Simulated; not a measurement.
# Stack of 1T-HgBr2 under 1T-TiS2, shifted by two thirds of the diagonal in a perpendicular field, part 3 of 3

Wanted: the out-of-plane response of the stack of 1T-HgBr2 under 1T-TiS2, shifted by two thirds of the diagonal. A positive field points along +c.

Plane-wave DFT, LDA, built-in PAW (the session's first sound run).

So far. Step 7 (Single point, field -0.2 V/Å): The dipole is -0.141 e·Å, -0.129 e·Å from its value without field, and the gap 0.393 eV. Step 8 (Atoms held, field 0.35 V/Å): The dipole is 0.213 e·Å, 0.225 e·Å from its value without field, and the gap 0.492 eV.

**9. Response, atoms held**

This step: plane-wave DFT, LDA, built-in PAW; response to a field along the normal, atoms held.

The dipoles give the slope, and the difference of two potentials shows where the field is screened.

Numbers from this step:

* equivalent conductor thickness p/(ε₀AE): 10.61 Å
* distance between the outer atoms: 9.567 Å

The dipole of the cell by applied field:

```
applied field (V/Å)  dipole of the cell (e·Å)
             -0.200                    -0.141
             -0.100                   -0.0763
              0.000                   -0.0118
              0.100                    0.0525
              0.200                     0.117
              0.350                     0.213
```

Local field over the applied field, running mean. From the potentials at -0.1 and 0.1 V/Å; running mean over 2.5 Å. The local field over applied field by z:

z (Å), local field over applied field and a bar:
```
        5      0.998 ##############################
        6      0.974 #############################
        7      0.823 #########################
        8      0.486 ##############
        9      0.175 #####
       10      0.083 ##
       11      0.079 ##
       12      0.068 #
       13      0.151 ####
       14      0.269 #######
       15      0.234 ######
       16      0.091 ##
       17      0.027 
       18      0.067 #
       19      0.299 ########
       20      0.653 ###################
       21      0.921 ############################
       22      0.991 ##############################
       23      0.999 ##############################
```

Electrons, planar mean, per unit field. Induced electron density against z:

```
z (Å)  induced electron density (e/Å³ per V/Å)
    5                                   8.9e-6
    6                                   1.1e-4
    7                                  0.00101
    8                                  0.00376
    9                                   5.0e-4
   10                                  -6.6e-4
   11                                   3.6e-4
   12                                   1.4e-4
   13                                  -8.9e-4
   14                                 -0.00107
   15                                  0.00205
   16                                   7.7e-5
   17                                  -1.5e-4
   18                                  -3.6e-4
   19                                 -0.00220
   20                                 -0.00244
   21                                  -3.8e-4
   22                                  -3.8e-5
   23                                  -3.4e-6
```

The smaller of the gaps on the path and on the k-mesh, counted as 0 under 0.03 eV. Gap against applied field:

```
applied field (V/Å)  gap (eV)
             -0.200     0.393
             -0.100     0.454
              0.000     0.481
              0.100     0.488
              0.200     0.490
              0.350     0.492
```

By hand: between -0.1 and 0.1 V/Å the dipole changes by 0.1288 e·Å, a slope of 0.6439 e·Å²/V. A perfect conductor of thickness t has p = ε₀AEt, so t = 180.95 × 0.6439 / 10.979 = 10.61 Å (e/ε₀ = 180.95 V·Å, A in Å²).

The induced dipole is that of a conductor 10.61 Å thick.

**10. With spin-orbit coupling, k-mesh 12×12×1**

This step: plane-wave DFT, PBE, fully relativistic PAW with spin-orbit coupling.

Heavy atoms split their bands by spin-orbit coupling, so this run uses fully relativistic files and two-component states.

The input, input.yaml:

```yaml
crystal:
  lattice:
    - [3.5605338022, 0.0, 0.0]
    - [-1.7802669011, 3.0835127237, 0.0]
    - [0.0, 0.0, 27.5665932968]
  atoms:
    - { symbol: Br, position: [0.6666666667, 0.3333333333, 0.3264821265] }
    - { symbol: Hg, position: [0.0, 0.0, 0.3919471554] }
    - { symbol: Br, position: [0.3333333333, 0.6666666667, 0.4577273587] }
    - { symbol: S, position: [0.3333333333, 0.6666666667, 0.5787977699] }
    - { symbol: Ti, position: [0.6666666667, 0.3333333333, 0.6262257342] }
    - { symbol: S, position: [0.0, 0.0, 0.6735178735] }
kpoints:
  mp_grid: { grid: [12, 12, 1] }
  band_path: { path: [[0, 0, 0], [0.12, 0, 0]], npoints: 24 }
hamiltonian:
  xc: pbe
  pseudopotentials: { kind: paw_fr }
magnetization:
  noncollinear: true
  spin_orbit: true
scf:
  occupations: { method: fermi_dirac, width: 0.05 }
  convergence: { dr2_threshold: 1.0e-09 }
efield:
  axis: 3
  dipole_correction: true
  ramp_position: 0.97
  ramp_width: 0.06
  amplitude: 0
output:
  write_potential: true
  write_density: true
  volumetric_format: npy
```

Command:

```
dft run input.yaml --threads 4 --pin off --max-ram 6144MiB --backend cpu --events-out ev --progress --plain --runs-dir out
```

Numbers of over 12 decimals in the logs are rounded to 6 here.

Log:

```text
[...]
non-collinear run that drives no moment, with spin-orbit: no starting moment large enough to seed its density (crystal.atoms[].spin), no starting occupations that ask for one, no magnetisation constraint and no magnetic field, so the semilocal B_xc is pinned to zero
Crystal: 6 atoms, lattice volume = 302.652 Å³
Basis set: ecut = 420 eV, 5859 PW (Γ)
Bands: 70, of which v1, the nominal top of the filled ones, is band 58 counted from 1 (57 counted from 0)
Symmetry: 6 space group operations + 6 with time reversal
[...]
k-points: 19 of 144 (time reversal used)
Projection manifold: j_resolved (fully-relativistic pseudo-atomic orbitals)
[...]
SCF iter   1: F=—  HF=-23730.888975 eV  |F-HF|=—  |Δ(HF+E_count)|=         —  Δρ=3.58e-2  dr2=6.94e0  dr2_m=0.00e0 (ungated)  ethr=3.10e-3  |M|=0.00e0 ∫|m|=0.00e0 μB  |m|>n=0.0e0 m-floor=0.0e0 τ_xc=0.0e0  β_m=1.00  p=0.000 e·Å  D=5.83e-7 V/Å  ΔV_dip=-0.00 eV  dr2_dipole=1.24e-1  V_vac-E_F(+/−)=6.07/6.07 eV  ⟨swp⟩=11.7  Hψ=7298  notcnv=0
[...]
spin=Noncollinear: LDOS preconditioning applied to the charge; magnetization (m_x, m_y, m_z) channels mix plain (no charge-response kernel on spin).
SCF iter   2: F=—  HF=-23732.205511 eV  |F-HF|=—  |Δ(HF+E_count)|=    1.32e0  Δρ=7.99e-2  dr2=2.96e1  dr2_m=0.00e0 (ungated)  ethr=3.10e-3  |M|=0.00e0 ∫|m|=0.00e0 μB  |m|>n=0.0e0 m-floor=0.0e0 τ_xc=0.0e0  β_m=0.49  p=0.057 e·Å  D=3.43e-2 V/Å  ΔV_dip=-0.94 eV  dr2_dipole=2.37e-2  V_vac-E_F(+/−)=5.28/6.22 eV  ⟨swp⟩=4.1  Hψ=3632  notcnv=0  defer=49  recentre
[...]
SCF iter  14: F=-23729.283124 eV  HF=-23729.283124 eV  |F-HF|=1.13e-10  |Δ(HF+E_count)|=  2.18e-10  Δρ=1.98e-7  dr2=1.78e-10  dr2_m=0.00e0 (ungated)  ethr=1.72e-12  |M|=0.00e0 ∫|m|=0.00e0 μB  |m|>n=0.0e0 m-floor=0.0e0 τ_xc=0.0e0  p=-0.013 e·Å  D=-7.87e-3 V/Å  ΔV_dip=0.22 eV  dr2_dipole=1.59e-11  V_vac-E_F(+/−)=5.87/5.65 eV  ⟨swp⟩=11.0  Hψ=4240  notcnv=0
SCF 1 converged in 14 iterations: F = -23729.283124 eV  dr2 = 1.78e-10
[...]
SCF converged after 14 iterations
Magnetization: |M| = 0.0000 μB,  M = (+0.0000, +0.0000, +0.0000) μB
Absolute magnetization: 0.0000 μB (∫|m|)
  site 0: m = (+0.0000, +0.0000, +0.0000) μB, |m| = 0.0000 μB  (R = 1.13 Å)
  site 1: m = (+0.0000, +0.0000, +0.0000) μB, |m| = 0.0000 μB  (R = 1.13 Å)
  site 2: m = (+0.0000, +0.0000, +0.0000) μB, |m| = 0.0000 μB  (R = 1.13 Å)
  site 3: m = (+0.0000, +0.0000, +0.0000) μB, |m| = 0.0000 μB  (R = 1.00 Å)
  site 4: m = (+0.0000, +0.0000, +0.0000) μB, |m| = 0.0000 μB  (R = 1.00 Å)
  site 5: m = (+0.0000, +0.0000, +0.0000) μB, |m| = 0.0000 μB  (R = 1.00 Å)
Free energy (F): -23729.283124 eV
[...]
Internal energy: -23729.282850 eV  (E = F + TS)
E sigma→0 (E₀):  -23729.282987 eV
Entropy (-TS):   -0.000274 eV (-0.046 meV/atom)
Fermi energy:    0.219084 eV
Dipole field:    D = -0.007876 V/Å  (p = -0.013173 e·Å, saw-weighted, corrected)
Work function:   Φ+ = 5.8684 eV   Φ− = 5.6513 eV
[...]
--- Band table (eV; the first three rows and the last of 19) ---
  k-point 0: bands = [... 54 lower, -0.0974, -0.0974, 0.0310, 0.0310, 0.4807, 0.4807, 0.4841, 0.4841, ... 8 higher]
  k-point 1: bands = [... 54 lower, -0.4423, -0.4417, -0.1449, -0.1437, 0.6643, 0.6643, 0.8001, 0.8002, ... 8 higher]
  k-point 2: bands = [... 54 lower, -0.3739, -0.3579, -0.3169, -0.3110, 0.7162, 0.7169, 1.1994, 1.1995, ... 8 higher]
  k-point 18: bands = [... 54 lower, -1.3353, -1.3258, -1.1335, -1.1323, 0.8767, 0.8767, 1.6257, 1.6320, ... 8 higher]
```

Elapsed: 66 s, on 4 threads of Arm Neoverse V2, shared host; peak memory 2.2 GiB.

This step gave:

* energy at zero smearing: -23729.2830 eV
* dipole along the normal: -0.01317 e·Å
* gap along the path: 0.4497 eV
* smallest direct gap along the path: 0.4497 eV
* step between the vacuum levels: 0.2171 eV
* ionisation energy, upper face: 6.056 eV
* electron affinity, upper face: 5.607 eV
* ionisation energy, lower face: 5.839 eV
* gap, the smaller of path and mesh: 0.4497 eV

Electronic bands along the path, in eV, zero at the Fermi level of the run, which the smearing sets inside the gap:

```
  point  band 55  band 56  band 57  band 58  band 59  band 60  band 61  band 62
      Γ    -0.32    -0.32    -0.19    -0.19     0.26     0.26     0.27     0.27
halfway    -0.54    -0.53    -0.30    -0.30     0.39     0.39     0.46     0.46
    end    -0.68    -0.67    -0.45    -0.45     0.49     0.49     0.77     0.77
```

The gap is 0.45 eV, with the valence edge 6.06 eV and the conduction edge 5.61 eV under the upper vacuum level.

**11. Spin splitting near the zone centre, field 0**

This step: plane-wave DFT, PBE, fully relativistic PAW with spin-orbit coupling; spin splitting near the zone centre.

Levels that meet at the zone centre are followed outwards; a split that grows in proportion to k gives the Rashba parameter as ΔE/2k.

This step gave:

| Quantity | Value |
| --- | --- |
| largest split over 2k that stays linear in k | 0.2781 eV Å |

Groups of levels that meet at the zone centre and whose split, tested at two k, grows in proportion to k or stays under 1 meV; groups that fail this test are left out. Spin splitting, by row:

```
level at the first point (eV from the Fermi level)  states  split at k = 0.031 1/A (eV)  split over 2k (eV Å)
                                            -1.288       2                       0.0135                0.2208
                                           -0.9785       2                        0.017                0.2781
                                           -0.8837       2                      3.00e-4                     0
                                           -0.5562       2                       0.0021               0.03435
                                           -0.3165       2                      1.00e-4                     0
                                            -0.188       2                      1.00e-4                     0
                                              1.21       2                        0.001               0.01636
                                             1.817       2                       0.0013               0.02127
```

**12. With spin-orbit coupling, k-mesh 12×12×1, field 0.1 V/Å**

This step: plane-wave DFT, PBE, fully relativistic PAW with spin-orbit coupling.

The same in a field along the normal.

input.yaml: that of step 10 with these lines changed.

```diff
@@ -27,5 +27,5 @@
   dipole_correction: true
-  ramp_position: 0.97
-  ramp_width: 0.06
-  amplitude: 0
+  ramp_position: 0.9547
+  ramp_width: 0.0852
+  amplitude: 0.1
 output:
```

Log:

```text
[...]
Crystal: 6 atoms, lattice volume = 302.652 Å³
Basis set: ecut = 420 eV, 5859 PW (Γ)
Bands: 70, of which v1, the nominal top of the filled ones, is band 58 counted from 1 (57 counted from 0)
Symmetry: 6 space group operations + 6 with time reversal
[...]
k-points: 19 of 144 (time reversal used)
[...]
k-point 1: bands = [... 54 lower, -0.3907, -0.3905, -0.1830, -0.1816, 0.7192, 0.7193, 0.8551, 0.8552, ... 8 higher]
  k-point 2: bands = [... 54 lower, -0.3675, -0.3617, -0.3055, -0.3012, 0.7713, 0.7717, 1.2545, 1.2546, ... 8 higher]
  k-point 18: bands = [... 54 lower, -1.3807, -1.3706, -1.1490, -1.1490, 0.9316, 0.9316, 1.6811, 1.6854, ... 8 higher]
[key lines of the parts left out:]
SCF converged after 15 iterations
Magnetization: |M| = 0.0000 μB,  M = (+0.0000, +0.0000, +0.0000) μB
Free energy (F): -23729.285006 eV
Fermi energy:    0.242223 eV
Dipole field:    D = 0.030350 V/Å  (p = 0.050762 e·Å, saw-weighted, corrected)
```

The job ended after 68 s (4 threads; peak memory 2.3 GiB).

Numbers from this step:

```
energy at zero smearing            : -23729.2849 eV
dipole along the normal            : 0.05076 e·Å
gap along the path                 : 0.5188 eV
smallest direct gap along the path : 0.5188 eV
gap, the smaller of path and mesh  : 0.5188 eV
```

The dipole is 0.0508 e·Å, and the gap 0.519 eV.

**13. Spin splitting near the zone centre, field 0.1 V/Å**

This step: plane-wave DFT, PBE, fully relativistic PAW with spin-orbit coupling; spin splitting near the zone centre.

Numbers from this step:

```
largest split over 2k that stays linear in k : 0.1652 eV Å
```

**14. Varying the input: basis.xc_grid = 4**

This step: plane-wave DFT, LDA, built-in PAW.

A run with a changed input: it repeats the earlier run at 0.1 V/Å with basis.xc_grid to 4.

input.yaml, the sections that differ from step 12:

```yaml
kpoints:
  mp_grid: { grid: [18, 18, 1] }
  band_path:
    path: [[0, 0, 0], [0.5, 0, 0], [0.33333333, 0.33333333, 0], [0, 0, 0]]
    npoints: 16
hamiltonian:
  xc: lda
scf:
  occupations: { method: fermi_dirac, width: 0.05 }
  convergence: { dr2_threshold: 1.0e-10 }
basis:
  xc_grid: 4
# crystal, efield, output: as in step 12
# magnetization: removed
```

Log:

```text
[...]
Crystal: 6 atoms, lattice volume = 302.652 Å³
Basis set: ecut = 420 eV, 5859 PW (Γ), exchange–correlation on 96×96×768 points (64 copies of the dense FFT grid, shifted against one another)
Bands: 35, of which v1, the nominal top of the filled ones, is band 29 counted from 1 (28 counted from 0)
Symmetry: 6 space group operations
[...]
k-points: 37 of 324 (time reversal used)
[...]
SCF iter   1: F=—  HF=-23105.634515 eV  |F-HF|=—  |Δ(HF+E_count)|=         —  Δρ=3.49e-2  dr2=6.56e0  ethr=3.10e-3  p=0.071 e·Å  D=4.23e-2 V/Å  ΔV_dip=-1.17 eV  dr2_dipole=1.31e-1  V_vac-E_F(+/−)=6.99/5.70 eV  ⟨swp⟩=11.6  Hψ=7268  notcnv=0
[...]
SCF iter  15: F=-23103.984936 eV  HF=-23103.984936 eV  |F-HF|=3.64e-10  |Δ(HF+E_count)|=   1.89e-9  Δρ=1.06e-7  dr2=5.27e-11  ethr=1.00e-12  p=0.053 e·Å  D=3.14e-2 V/Å  ΔV_dip=-0.87 eV  dr2_dipole=4.01e-13  V_vac-E_F(+/−)=6.75/5.16 eV  ⟨swp⟩=4.2  Hψ=3456  notcnv=0
SCF 1 converged in 15 iterations: F = -23103.984936 eV  dr2 = 5.27e-11
[...]
SCF converged after 15 iterations
Free energy (F): -23103.984936 eV
[...]
Internal energy: -23103.984766 eV  (E = F + TS)
E sigma→0 (E₀):  -23103.984851 eV
Entropy (-TS):   -0.000170 eV (-0.028 meV/atom)
Fermi energy:    -0.033816 eV
Dipole field:    D = 0.031400 V/Å  (p = 0.052518 e·Å, saw-weighted, corrected)
Work function:   not extracted (applied field tilts the vacuum); planar V_es + V_field profile in the machine report
[...]
--- Band table (eV; the first three rows and the last of 37) ---
  k-point 0: bands = [... 25 lower, -0.4365, -0.4365, -0.2454, -0.2454, 0.2428, 0.2428, 1.1315, 1.6187, ... 2 higher]
  k-point 1: bands = [... 25 lower, -0.6298, -0.5424, -0.4912, -0.4147, 0.3749, 0.4346, 1.2046, 1.7196, ... 2 higher]
  k-point 2: bands = [... 25 lower, -1.0381, -0.7750, -0.6694, -0.5193, 0.4709, 0.7313, 1.3531, 1.9447, ... 2 higher]
  k-point 36: bands = [... 25 lower, -2.3509, -2.1110, -1.6594, -1.4099, 0.6248, 1.4041, 1.4139, 1.6301, ... 2 higher]
```

Wall time 18 s (4 threads); peak memory 0.9 GiB; 70 s of CPU time.

Numbers from this step:

| Quantity | Value |
| --- | --- |
| energy at zero smearing | -23103.9849 eV |
| dipole along the normal | 0.05252 e·Å |
| gap along the path | 0.4882 eV |
| smallest direct gap along the path | 0.4882 eV |
| gap, the smaller of path and mesh | 0.4882 eV |

Electronic bands along the path, in eV, zero at the Fermi level of the run, which the smearing sets inside the gap:

```
  point  band 26  band 27  band 28  band 29  band 30  band 31  band 32  band 33
      Γ    -0.40    -0.40    -0.21    -0.21     0.28     0.28     1.17     1.65
halfway    -1.60    -1.41    -0.71    -0.57     0.46     1.23     1.59     2.18
      M    -1.77    -1.71    -1.14    -0.87     0.33     1.13     1.14     1.34
halfway    -2.16    -1.83    -1.52    -1.19     0.65     1.24     1.37     1.53
      K    -2.32    -2.08    -1.63    -1.38     0.66     1.44     1.45     1.66
halfway    -1.97    -1.39    -1.25    -0.63     0.72     1.25     1.54     2.24
      Γ    -0.40    -0.40    -0.21    -0.21     0.28     0.28     1.17     1.65
```

```
                               quantity  this run  earlier run  difference
          dipole along the normal (e·Å)   0.05252      0.05252      3.8e-8
                gap along the path (eV)    0.4882       0.4882           0
smallest direct gap along the path (eV)    0.4882       0.4882           0
```

Nothing in the table moves by 0.01 in its unit (for the dipole 0.5 % and 5e-5 e·Å).

**15. A changed input: basis.ecutwfc = "700 eV"**

Another changed input: it repeats the earlier run at 0.1 V/Å with basis.ecutwfc to 700 eV.

input.yaml: that of step 14 with these lines changed.

```diff
@@ -33,2 +33,2 @@
 basis:
-  xc_grid: 4
+  ecutwfc: "700 eV"
```

Log:

```text
[...]
Crystal: 6 atoms, lattice volume = 302.652 Å³
Basis set: ecut = 700 eV, 12809 PW (Γ)
Bands: 35, of which v1, the nominal top of the filled ones, is band 29 counted from 1 (28 counted from 0)
Symmetry: 6 space group operations
[...]
k-points: 37 of 324 (time reversal used)
[...]
SCF iter   1: F=—  HF=-23105.643330 eV  |F-HF|=—  |Δ(HF+E_count)|=         —  Δρ=3.49e-2  dr2=6.56e0  ethr=3.10e-3  p=0.071 e·Å  D=4.23e-2 V/Å  ΔV_dip=-1.17 eV  dr2_dipole=1.31e-1  V_vac-E_F(+/−)=6.99/5.69 eV  ⟨swp⟩=11.9  Hψ=7350  notcnv=0
[...]
SCF iter  15: F=-23103.993111 eV  HF=-23103.993111 eV  |F-HF|=6.55e-11  |Δ(HF+E_count)|=  4.73e-11  Δρ=9.00e-8  dr2=3.17e-11  ethr=1.00e-12  p=0.053 e·Å  D=3.14e-2 V/Å  ΔV_dip=-0.87 eV  dr2_dipole=9.39e-13  V_vac-E_F(+/−)=6.75/5.16 eV  ⟨swp⟩=4.2  Hψ=3471  notcnv=0
SCF 1 converged in 15 iterations: F = -23103.993111 eV  dr2 = 3.17e-11
[...]
SCF converged after 15 iterations
Free energy (F): -23103.993111 eV
[...]
Internal energy: -23103.992941 eV  (E = F + TS)
E sigma→0 (E₀):  -23103.993026 eV
Entropy (-TS):   -0.000170 eV (-0.028 meV/atom)
Fermi energy:    -0.033815 eV
Dipole field:    D = 0.031405 V/Å  (p = 0.052526 e·Å, saw-weighted, corrected)
Work function:   not extracted (applied field tilts the vacuum); planar V_es + V_field profile in the machine report
[...]
--- Band table (eV; the first three rows and the last of 37) ---
  k-point 0: bands = [... 25 lower, -0.4367, -0.4367, -0.2454, -0.2454, 0.2428, 0.2428, 1.1315, 1.6187, ... 2 higher]
  k-point 1: bands = [... 25 lower, -0.6300, -0.5424, -0.4914, -0.4148, 0.3749, 0.4346, 1.2046, 1.7195, ... 2 higher]
  k-point 2: bands = [... 25 lower, -1.0383, -0.7750, -0.6694, -0.5195, 0.4709, 0.7314, 1.3532, 1.9446, ... 2 higher]
  k-point 36: bands = [... 25 lower, -2.3509, -2.1110, -1.6596, -1.4101, 0.6248, 1.4042, 1.4140, 1.6302, ... 2 higher]
```

It took 39 s on 4 threads; peak memory 1.5 GiB; 2.6 min of CPU time.

Numbers from this step:

* energy at zero smearing: -23103.9930 eV
* dipole along the normal: 0.05253 e·Å

Electronic bands along the path, in eV, zero at the Fermi level of the run, which the smearing sets inside the gap:

(Unchanged from step 14.)

```
                               quantity  this run  earlier run  difference
          dipole along the normal (e·Å)   0.05253      0.05252      8.5e-6
                gap along the path (eV)    0.4882       0.4882      6.0e-6
smallest direct gap along the path (eV)    0.4882       0.4882      6.0e-6
```

Nothing in the table moves by 0.01 in its unit (for the dipole 0.5 % and 5e-5 e·Å).

**16. Results**

```yaml
gap_without_field: 0.481 eV
ionisation_energy_upper_face: 6.34 eV
electron_affinity_upper_face: 5.86 eV
step_between_the_vacuum_levels: 0.194 eV
equivalent_conductor_thickness_atoms_held: 10.6 Å
largest_split_over_2k_that_stays_linear_in_k_at_0_v_a: 0.278 eV Å
largest_split_over_2k_that_stays_linear_in_k_at_0p1_v_a: 0.165 eV Å
```

**Reading.** The induced dipole equals that of a perfect conductor 10.61 Å thick, while the outer atoms lie 9.57 Å apart; an out-of-plane ε follows only once a thickness t is chosen, by 1 − 1/ε = 10.61 Å / t. The two faces differ: the vacuum level above lies 0.19 eV higher than the one below. The gap goes from 0.48 eV to 0.49 eV at 0.35 V/Å. With the field reversed the gap is 0.39 eV at -0.2 V/Å. Semilocal functionals give gaps that are too small, and excitons are not included. The field series itself is without spin-orbit coupling.

[Logs are printed without paths, hosts, clocks, repeated set-up lines and the standing remarks that a program may print on its own settings, such as how far it seeks lower states.]

[Hosts, paths, dates, database ids (printed as entryN), source tags and the programs' standing remarks are cut or masked in the printed files.]

[Maps of the electrostatic potential energy from the program leave out the sawtooth potential of an applied field or a dipole correction, so their vacuum need not be flat; planar profiles and work functions include it.]
